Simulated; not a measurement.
# 1T-TiSe2 bilayer (AA) in a perpendicular field

Wanted: the out-of-plane response of the 1T-TiSe2 bilayer (AA). A positive field points along +c.

Calculated with an electronic-structure code; plane-wave DFT, LDA, built-in PAW, in the first sound run; inputs show where later runs differ.

This is a report of a sequence of runs, with most program output left out.

## Step 1: The starting structure

The cell holds 6 atoms: 4 Se and 2 Ti. Cell: a = 3.540 Å, b = 3.540 Å, c = 50.810 Å, α = 90.0°, β = 90.0°, γ = 120.0°. Regions: layer 1: 1T-TiSe2, 3 atoms (2 Se and 1 Ti); layer 2: 1T-TiSe2, 3 atoms (2 Se and 1 Ti). Vacuum lies along c.

## Step 2: Relaxation

The starting cell is a guess, so the in-plane lattice and the atoms are relaxed first, with the slab cut off from its images along the normal.

input.yaml

```yaml
crystal:
  lattice:
    - [3.54, 0.0, 0.0]
    - [-1.77, 3.0657299294, 0.0]
    - [0.0, 0.0, 50.8098751825]
  atoms:
    - { symbol: Se, position: [0.6666666667, 0.3333333333, 0.4024808155] }
    - { symbol: Ti, position: [0.0, 0.0, 0.4359874673] }
    - { symbol: Se, position: [0.3333333333, 0.6666666667, 0.4694941191] }
    - { symbol: Se, position: [0.6666666667, 0.3333333333, 0.5305058809] }
    - { symbol: Ti, position: [0.0, 0.0, 0.5640125327] }
    - { symbol: Se, position: [0.3333333333, 0.6666666667, 0.5975191845] }
  periodic: [true, true, false]
kpoints:
  mp_grid: { grid: [12, 12, 1] }
hamiltonian:
  xc: lda
scf:
  occupations: { method: fermi_dirac, width: 0.05 }
  convergence: { dr2_threshold: 1.0e-09 }
relax:
  f_tol: 0.004
  max_steps: 90
  cell: {}
output:
  write_potential: true
  write_density: true
  volumetric_format: npy
```

Started as:

```bash
$ dft run input.yaml --threads 4 --pin off --max-ram 12288MiB --backend cpu --events-out ev --progress --plain --runs-dir out
```

The job ended after 65 s (4 threads of Arm Neoverse V1, shared host; peak memory 1.2 GiB).

Step by step:

| step | energy less that of the first step (eV) | largest force component (eV/Å) | volume (Å³) |
| --- | --- | --- | --- |
| 1 | 0.0000 | 1.8599 | 551.42 |
| 2 | -0.8443 | 0.0642 | 538.30 |
| 3 | -0.9415 | 0.0881 | 519.45 |
| 4 | -0.9586 | 0.1783 | 513.81 |
| 5 | -0.9646 | 0.0150 | 517.89 |
| 6 | -0.9647 | 0.0028 | 517.18 |
| 7* | -0.9631 | 0.0028 | 517.18 |

Relaxation steps marked * repeat the geometry before them on a plane-wave basis chosen anew for their cell, so energy and pressure can jump there.

Forces are held to the 12 operations that the run works with; a distortion that breaks them can't arise in this run.

| cell as run | before | after | change |
| --- | --- | --- | --- |
| a (Å) | 3.540 | 3.428 | -3.2 % |
| b (Å) | 3.540 | 3.428 | -3.2 % |

The atoms that moved most (Å, along periodic axes as changes of fractional coordinates times the final cell, across vacuum about the mean position):

| atom | dx | dy | dz | length |
| --- | --- | --- | --- | --- |
| Se6 | 0.000 | 0.000 | -0.481 | 0.481 |
| Se1 | 0.000 | 0.000 | 0.481 | 0.481 |
| Ti2 | 0.000 | 0.000 | 0.329 | 0.329 |
| Ti5 | 0.000 | 0.000 | -0.329 | 0.329 |
| Se4 | 0.000 | 0.000 | -0.165 | 0.165 |
| Se3 | 0.000 | 0.000 | 0.165 | 0.165 |

The relaxed structure:

```xyz
6
Lattice="3.4283 0.0000 0.0000 -1.7142 2.9690 0.0000 0.0000 0.0000 50.8099" Properties=species:S:1:pos:R:3
Se    1.7142    0.9897   20.9306
Ti    0.0000    0.0000   22.4812
Se    0.0000    1.9793   24.0203
Se    1.7142    0.9897   26.7895
Ti    0.0000    0.0000   28.3286
Se    0.0000    1.9793   29.8793
```

This step gave:

| Item | Value |
| --- | --- |
| energy at zero smearing | -26440.3959 eV |

The lattice constant a goes from 3.540 to 3.428 Å.

## Step 3: Single point, field 0, start network

A sawtooth potential applies the field, turning back in the middle of the vacuum. With the dipole correction the typed value is the field outside the slab. The induced dipole is small, so the SCF threshold is tight.

The cell differs from the one that the last finished run ended in (c 50.810 → 26.949 Å).

input.yaml

```yaml
crystal:
  lattice:
    - [3.4283135551, 0.0, 0.0]
    - [-1.7141567775, 2.9690066308, 0.0]
    - [0.0, 0.0, 26.9487737475]
  atoms:
    - { symbol: Se, position: [0.6666666667, 0.3333333333, 0.3339669584] }
    - { symbol: Ti, position: [0.0, 0.0, 0.3915085605] }
    - { symbol: Se, position: [0.3333333333, 0.6666666667, 0.448621101] }
    - { symbol: Se, position: [0.6666666667, 0.3333333333, 0.551378899] }
    - { symbol: Ti, position: [0.0, 0.0, 0.6084914395] }
    - { symbol: Se, position: [0.3333333333, 0.6666666667, 0.6660330416] }
kpoints:
  mp_grid: { grid: [18, 18, 1] }
  band_path:
    path: [[0, 0, 0], [0.5, 0, 0], [0.33333333, 0.33333333, 0], [0, 0, 0]]
    npoints: 16
hamiltonian:
  xc: lda
scf:
  occupations: { method: fermi_dirac, width: 0.02585 }
  convergence: { dr2_threshold: 1.0e-10 }
efield:
  axis: 3
  dipole_correction: true
  ramp_position: 0.97
  ramp_width: 0.06
  amplitude: 0
output:
  dos: { projected: true, e_range: [-6, 5] }
  bader: true
  write_potential: true
  write_density: true
  volumetric_format: npy
  elf: true
```

It took 40 s on 4 threads; peak memory 0.99 GiB.

Numbers from this step:

| Property | Result |
| --- | --- |
| energy at zero smearing | -26440.3911 eV |
| work function, upper face | 5.538 eV |
| dipole along the normal | 1.43e-7 e·Å |

Running mean over a fixed 2.7 Å (it still follows the layers) of the planar mean; the ramp of the sawtooth is left out. The electron's electrostatic potential energy less the Fermi level by z:

| z (Å) | electron's electrostatic potential energy less the Fermi level (eV) |
| --- | --- |
| 3.5 | 5.54 |
| 4.0 | 5.54 |
| 4.5 | 5.54 |
| 5.0 | 5.54 |
| 5.5 | 5.53 |
| 6.0 | 5.50 |
| 6.5 | 5.35 |
| 7.0 | 4.67 |
| 7.5 | 3.14 |
| 8.0 | 1.35 |
| 8.5 | -0.615 |
| 9.0 | -2.86 |
| 9.5 | -5.13 |
| 10.0 | -6.11 |
| 10.5 | -6.36 |
| 11.0 | -6.24 |
| 11.5 | -5.56 |
| 12.0 | -3.50 |
| 12.5 | -1.39 |
| 13.0 | -0.337 |
| 13.5 | -0.140 |
| 14.0 | -0.389 |
| 14.5 | -1.57 |
| 15.0 | -3.75 |
| 15.5 | -5.67 |
| 16.0 | -6.27 |
| 16.5 | -6.35 |
| 17.0 | -6.06 |
| 17.5 | -4.94 |
| 18.0 | -2.61 |
| 18.5 | -0.407 |
| 19.0 | 1.54 |
| 19.5 | 3.32 |
| 20.0 | 4.78 |
| 20.5 | 5.38 |
| 21.0 | 5.50 |
| 21.5 | 5.53 |
| 22.0 | 5.54 |
| 22.5 | 5.54 |
| 23.0 | 5.54 |
| 23.5 | 5.54 |

The density of states has structure finer than the step of the table below, so its rows give means over 0.25 eV, whole bins alone (the curve runs from -6 to 1.99 eV). Peaks (eV: height): -4.130: 14.4, -2.750: 12.4, -2.140: 14.6, 0.730: 9.01, 1.440: 11.1, 1.610: 27.1, 1.860: 20.2.

The density of states by energy, zero at the Fermi level; means over each step:

| energy (eV) | density of states (states/eV a cell) |
| --- | --- |
| -5.75 | 0 |
| -5.50 | 0.607 |
| -5.25 | 2.39 |
| -5.00 | 2.80 |
| -4.75 | 4.38 |
| -4.50 | 5.11 |
| -4.25 | 4.20 |
| -4.00 | 5.85 |
| -3.75 | 2.90 |
| -3.50 | 3.39 |
| -3.25 | 3.77 |
| -3.00 | 4.77 |
| -2.75 | 8.19 |
| -2.50 | 6.75 |
| -2.25 | 9.35 |
| -2.00 | 7.04 |
| -1.75 | 4.71 |
| -1.50 | 5.36 |
| -1.25 | 4.48 |
| -1.00 | 3.53 |
| -0.75 | 2.67 |
| -0.50 | 1.77 |
| -0.25 | 0.943 |
| 0.00 | 1.82 |
| 0.25 | 2.94 |
| 0.50 | 5.02 |
| 0.75 | 4.52 |
| 1.00 | 2.47 |
| 1.25 | 4.18 |
| 1.50 | 11.2 |
| 1.75 | 9.93 |

Projected DOS per atom over height of the atomic layer and energy from the Fermi level. Layers: Se Ti Se Se Ti Se from below.

Values in states/eV, 22 rows by 6 columns, each cell a mean:
```
0.43 4.10 0.35 0.35 4.10 0.43
0.60 3.97 0.58 0.58 3.97 0.60
0.19 0.93 0.17 0.17 0.93 0.19
0.21 1.84 0.22 0.22 1.84 0.21
0.18 1.35 0.18 0.18 1.35 0.18
0.14 0.64 0.13 0.13 0.64 0.14
0.22 0.20 0.19 0.19 0.20 0.22
0.49 0.29 0.45 0.45 0.29 0.49
0.80 0.36 0.72 0.72 0.36 0.80
1.12 0.44 1.01 1.01 0.44 1.12
1.00 0.55 0.84 0.84 0.55 1.00
1.58 1.57 1.45 1.45 1.57 1.58
1.20 1.07 1.14 1.14 1.07 1.20
1.10 0.89 1.25 1.25 0.89 1.10
0.70 0.45 0.70 0.70 0.45 0.70
0.73 0.36 0.41 0.41 0.36 0.73
1.34 0.54 0.84 0.84 0.54 1.34
0.95 0.39 0.76 0.76 0.39 0.95
0.43 0.48 1.36 1.36 0.48 0.43
0.29 0.33 0.70 0.70 0.33 0.29
0.12 0.14 0.25 0.25 0.14 0.12
0.00 0.00 0.00 0.00 0.00 0.00
```
Columns: height of the atomic layer (Å) from 9 to 17.9 (not evenly spaced); rows upwards: energy from the Fermi level (eV) from -5.96 to 1.96.

Electronic bands along the path, in eV, zero at the Fermi level:

| point | band 41 | band 42 | band 43 | band 44 | band 45 | band 46 | band 47 | band 48 |
| --- | --- | --- | --- | --- | --- | --- | --- | --- |
| Γ | 0.54 | 0.54 | 0.55 | 0.55 | 0.62 | 0.62 | 0.68 | 0.78 |
| halfway | -1.44 | -0.88 | -0.78 | -0.72 | 0.22 | 0.36 | 1.51 | 1.59 |
| M | -2.27 | -1.52 | -1.08 | -0.82 | -0.20 | -0.01 | 1.59 | 1.59 |
| halfway | -2.41 | -2.18 | -2.12 | -1.79 | 0.64 | 0.88 | 1.62 | 1.65 |
| K | -2.51 | -2.51 | -2.21 | -2.21 | 1.34 | 1.34 | 1.44 | 1.44 |
| halfway | -1.85 | -1.83 | -1.24 | -0.91 | 0.66 | 0.78 | 1.27 | 1.47 |
| Γ | 0.54 | 0.54 | 0.55 | 0.55 | 0.62 | 0.62 | 0.68 | 0.78 |

Electrostatic potential energy in the ca plane at fractional y = 0.000, with atoms of Ti within 0.2 Å of it. With pseudopotentials it is smooth inside the atoms' cores, unlike the true potential.

Ten even steps from '0' (-35 eV) to '9' (7 eV), each cell a mean:
```
99999999999999999999973000268999999997300027
99999999999999999999986312588999999988621258
99999999999999999998888767888899999888876788
99999999999999999987778888887789998777888888
99999999999999999987678898876789998767889887
99999999999999999998788888887889998878888888
99999999999999999999887544788999999988754578
99999999999999999999984100378999999998400047
99999999999999999999973000168999999997200027
```
Columns run along c (16.0 Å, from fractional 0.07 to 0.66 of the cell; values clipped at the 3rd and 97th percentile), rows up along a (3.4 Å). Atoms in or near the plane, at fractional coordinates: Ti at (0.39, 0.00), Ti at (0.61, 0.00).

Valence density in the ca plane at fractional y = 0.000, with atoms of Ti within 0.2 Å of it. It is the smooth field of the valence electrons, not physical close to the nuclei.

Ten steps, logarithmic in the rise over the least value, from '0' (0.00 × 1e0 e/Å³) to '9' (9.73 × 1e0 e/Å³), each cell a mean:
```
00000000000000000001125899621110000112589862
00000000000000000011223576422210001122367642
00000000000000000112332232233221112233223223
00000000000000000123333222233321112333322223
00000000000000000123333222233322112333322223
00000000000000000123333222233321112333222223
00000000000000000012223444322211011222344432
00000000000000000011224788522110001122478752
00000000000000000001125999631100000112699962
```
Columns run along c (16.0 Å, from fractional 0.07 to 0.66 of the cell), rows up along a (3.4 Å). Atoms in or near the plane, at fractional coordinates: Ti at (0.39, 0.00), Ti at (0.61, 0.00).

ELF in the ca plane at fractional y = 0.000, with atoms of Ti within 0.2 Å of it. It is the smooth field of the valence electrons, not physical close to the nuclei.

Ten even steps from '0' (0.00) to '9' (0.74), each cell a mean:
```
00000000000000000011214747511210001121474751
00000000000000000134542576335531012453267633
00000000000000012578985211479873126898421148
00000000000000025899998424799984138999842479
00000000000000136899998534899995148999853589
00000000000000014789997312699984137999631269
00000000000000001357763233257752014676233325
00000000000000000013323778413310001332387841
00000000000000000001114615611100000110551551
```
Columns run along c (16.0 Å, from fractional 0.07 to 0.66 of the cell), rows up along a (3.4 Å). Atoms in or near the plane, at fractional coordinates: Ti at (0.39, 0.00), Ti at (0.61, 0.00).

The work function of the upper face is 5.54 eV.

## Step 4: Atoms held, field 0.1 V/Å

Edit input.yaml of step 3 so:

```diff
@@ -25,8 +25,6 @@
   dipole_correction: true
-  ramp_position: 0.97
-  ramp_width: 0.06
-  amplitude: 0
+  ramp_position: 0.9592
+  ramp_width: 0.0816
+  amplitude: 0.1
 output:
-  dos: { projected: true, e_range: [-6, 5] }
-  bader: true
   write_potential: true
@@ -34,2 +32 @@
   volumetric_format: npy
-  elf: true
```

Run time: 29 s. Hardware: 4 threads; peak memory 0.93 GiB; 1.9 min of CPU time.

The dipole is 0.0626 e·Å.

## Step 5: Atoms held, field -0.1 V/Å

Edit input.yaml of step 4 so:

```diff
@@ -27,3 +27,3 @@
   ramp_width: 0.0816
-  amplitude: 0.1
+  amplitude: -0.1
 output:
```

It took 29 s on 4 threads; peak memory 0.93 GiB; 1.9 min of CPU time.

The dipole is -0.0626 e·Å.

## Step 6: Single point, field 0.5 V/Å

Edit input.yaml of step 5 so:

```diff
@@ -25,5 +25,5 @@
   dipole_correction: true
-  ramp_position: 0.9592
-  ramp_width: 0.0816
-  amplitude: -0.1
+  ramp_position: 0.8986
+  ramp_width: 0.2029
+  amplitude: 0.5
 output:
```

The job ended after 31 s (4 threads; peak memory 0.93 GiB).

The dipole is 0.313 e·Å.

## Step 7: Single point, field -0.3 V/Å

Edit input.yaml of step 6 so:

```diff
@@ -25,6 +25,8 @@
   dipole_correction: true
-  ramp_position: 0.8986
-  ramp_width: 0.2029
-  amplitude: 0.5
+  ramp_position: 0.9565
+  ramp_width: 0.087
+  amplitude: -0.3
 output:
+  dos: { projected: true, e_range: [-6, 5] }
+  bader: true
   write_potential: true
@@ -32 +34,2 @@
   volumetric_format: npy
+  elf: true
```

Elapsed: 42 s, on 4 threads; peak memory 0.98 GiB.

The dipole is -0.188 e·Å.

## Step 8: Response, atoms held

This step: plane-wave DFT, LDA, built-in PAW; response to a field along the normal, atoms held.

The dipoles give the slope, and the difference of two potentials shows where the field is screened.

This step gave:

```yaml
equivalent_conductor_thickness_p_eps_0ae: 11.13 Å
distance_between_the_outer_atoms: 8.949 Å
```

The dipole of the cell by applied field:

| applied field (V/Å) | dipole of the cell (e·Å) |
| --- | --- |
| -0.300 | -0.188 |
| -0.100 | -0.0626 |
| 0.000 | 0 |
| 0.100 | 0.0626 |
| 0.500 | 0.313 |

Local field over the applied field, running mean. From the potentials at -0.1 and 0.1 V/Å; running mean over 2.5 Å. Table of local field over applied field by z:

| z (Å) | local field over applied field |
| --- | --- |
| 4.5 | 0.999 |
| 5.0 | 0.996 |
| 5.5 | 0.987 |
| 6.0 | 0.964 |
| 6.5 | 0.906 |
| 7.0 | 0.793 |
| 7.5 | 0.630 |
| 8.0 | 0.453 |
| 8.5 | 0.277 |
| 9.0 | 0.132 |
| 9.5 | 0.0536 |
| 10.0 | 0.0254 |
| 10.5 | 0.0130 |
| 11.0 | 0.0122 |
| 11.5 | 0.0156 |
| 12.0 | 0.0144 |
| 12.5 | 0.0160 |
| 13.0 | 0.0188 |
| 13.5 | 0.0189 |
| 14.0 | 0.0187 |
| 14.5 | 0.0156 |
| 15.0 | 0.0145 |
| 15.5 | 0.0155 |
| 16.0 | 0.0118 |
| 16.5 | 0.0139 |
| 17.0 | 0.0271 |
| 17.5 | 0.0587 |
| 18.0 | 0.145 |
| 18.5 | 0.295 |
| 19.0 | 0.471 |
| 19.5 | 0.648 |
| 20.0 | 0.807 |
| 20.5 | 0.915 |
| 21.0 | 0.967 |
| 21.5 | 0.989 |
| 22.0 | 0.996 |
| 22.5 | 0.999 |

Electrons, planar mean, per unit field. Table of induced electron density by z:

z (Å), induced electron density (e/Å³ per V/Å) and a bar from the least value:
```
      4.5    0.00001 ###############
      5.0    0.00002 ###############
      5.5    0.00005 ###############
      6.0    0.00016 ################
      6.5    0.00048 #################
      7.0    0.00123 ####################
      7.5    0.00260 ##########################
      8.0    0.00362 ##############################
      8.5    0.00182 #######################
      9.0    0.00061 #################
      9.5    0.00081 ##################
     10.0   -0.00050 #############
     10.5   -0.00023 ##############
     11.0    0.00026 ################
     11.5    0.00013 ###############
     12.0    0.00006 ###############
     12.5   -0.00013 ##############
     13.0   -0.00033 ##############
     13.5    0.00002 ###############
     14.0    0.00034 ################
     14.5    0.00009 ###############
     15.0   -0.00006 ###############
     15.5   -0.00018 ##############
     16.0   -0.00019 ##############
     16.5    0.00035 ################
     17.0    0.00035 ################
     17.5   -0.00084 ###########
     18.0   -0.00064 ############
     18.5   -0.00208 ######
     19.0   -0.00359 
     19.5   -0.00244 #####
     20.0   -0.00112 ##########
     20.5   -0.00043 #############
     21.0   -0.00015 ##############
     21.5   -0.00005 ###############
     22.0   -0.00002 ###############
     22.5    0.00000 ###############
```

By hand: between -0.1 and 0.1 V/Å the dipole changes by 0.1253 e·Å, a slope of 0.6263 e·Å²/V. A perfect conductor of thickness t has p = ε₀AEt, so t = 180.95 × 0.6263 / 10.179 = 11.13 Å (e/ε₀ = 180.95 V·Å, A in Å²).

The induced dipole is that of a conductor 11.13 Å thick.

## Step 9: Relaxing in the field, field 0.1 V/Å

This step: plane-wave DFT, LDA, built-in PAW.

Now the atoms may follow the field. A weak field makes forces of meV/Å to tens of meV/Å, so the force tolerance is set well below the usual one.

input.yaml, the sections that differ from step 7:

```yaml
kpoints:
  mp_grid: { grid: [12, 12, 1] }
efield:
  axis: 3
  dipole_correction: true
  ramp_position: 0.9592
  ramp_width: 0.0816
  amplitude: 0.1
relax:
  f_tol: 0.001
  max_steps: 60
output:
  write_potential: true
  write_density: true
  volumetric_format: npy
# crystal, hamiltonian, scf: as in step 7
```

It took 32 s on 4 threads; peak memory 0.67 GiB; 2.1 min of CPU time.

No atom moved by 0.005 Å in the relaxation.

This step gave:

| Item | Value |
| --- | --- |
| energy at zero smearing | -26440.3981 eV |
| dipole along the normal | 0.06289 e·Å |

The relaxation took 6 steps and lowered the energy by 1.6e-5 eV; the largest force on the free atoms ends at 8.2e-5 eV/Å.

The dipole is 0.0629 e·Å.

## Step 10: Relaxing in the field, field -0.1 V/Å

The opposite sign, again from the field-free geometry; the difference of the two cancels what relaxes without a field.

Edit input.yaml of step 9 so:

```diff
@@ -24,3 +24,3 @@
   ramp_width: 0.0816
-  amplitude: 0.1
+  amplitude: -0.1
 relax:
```

It took 33 s on 4 threads; peak memory 0.67 GiB; 2.1 min of CPU time.

No atom moved by 0.005 Å in the relaxation.

This step gave:

- dipole along the normal: -0.06289 e·Å

The relaxation took 6 steps and lowered the energy by 1.6e-5 eV; the largest force on the free atoms ends at 8.2e-5 eV/Å.

The dipole is -0.0629 e·Å.

(Continued in part 2 of 2.)

[Logs are printed without paths, hosts, clocks, repeated set-up lines and the standing remarks that a program may print on its own settings, such as how far it seeks lower states.]

[Hosts, paths, dates, database ids (printed as entryN), source tags and the programs' standing remarks are cut or masked in the printed files.]

[Maps of the electrostatic potential energy from the program leave out the sawtooth potential of an applied field or a dipole correction, so their vacuum need not be flat; planar profiles and work functions include it.]

[The density of states shown here was stored with 400 of the rows of the run's finer table, so its peaks can read low, often by over a quarter, or be missed, and its means over a window can be off by a tenth or more.]
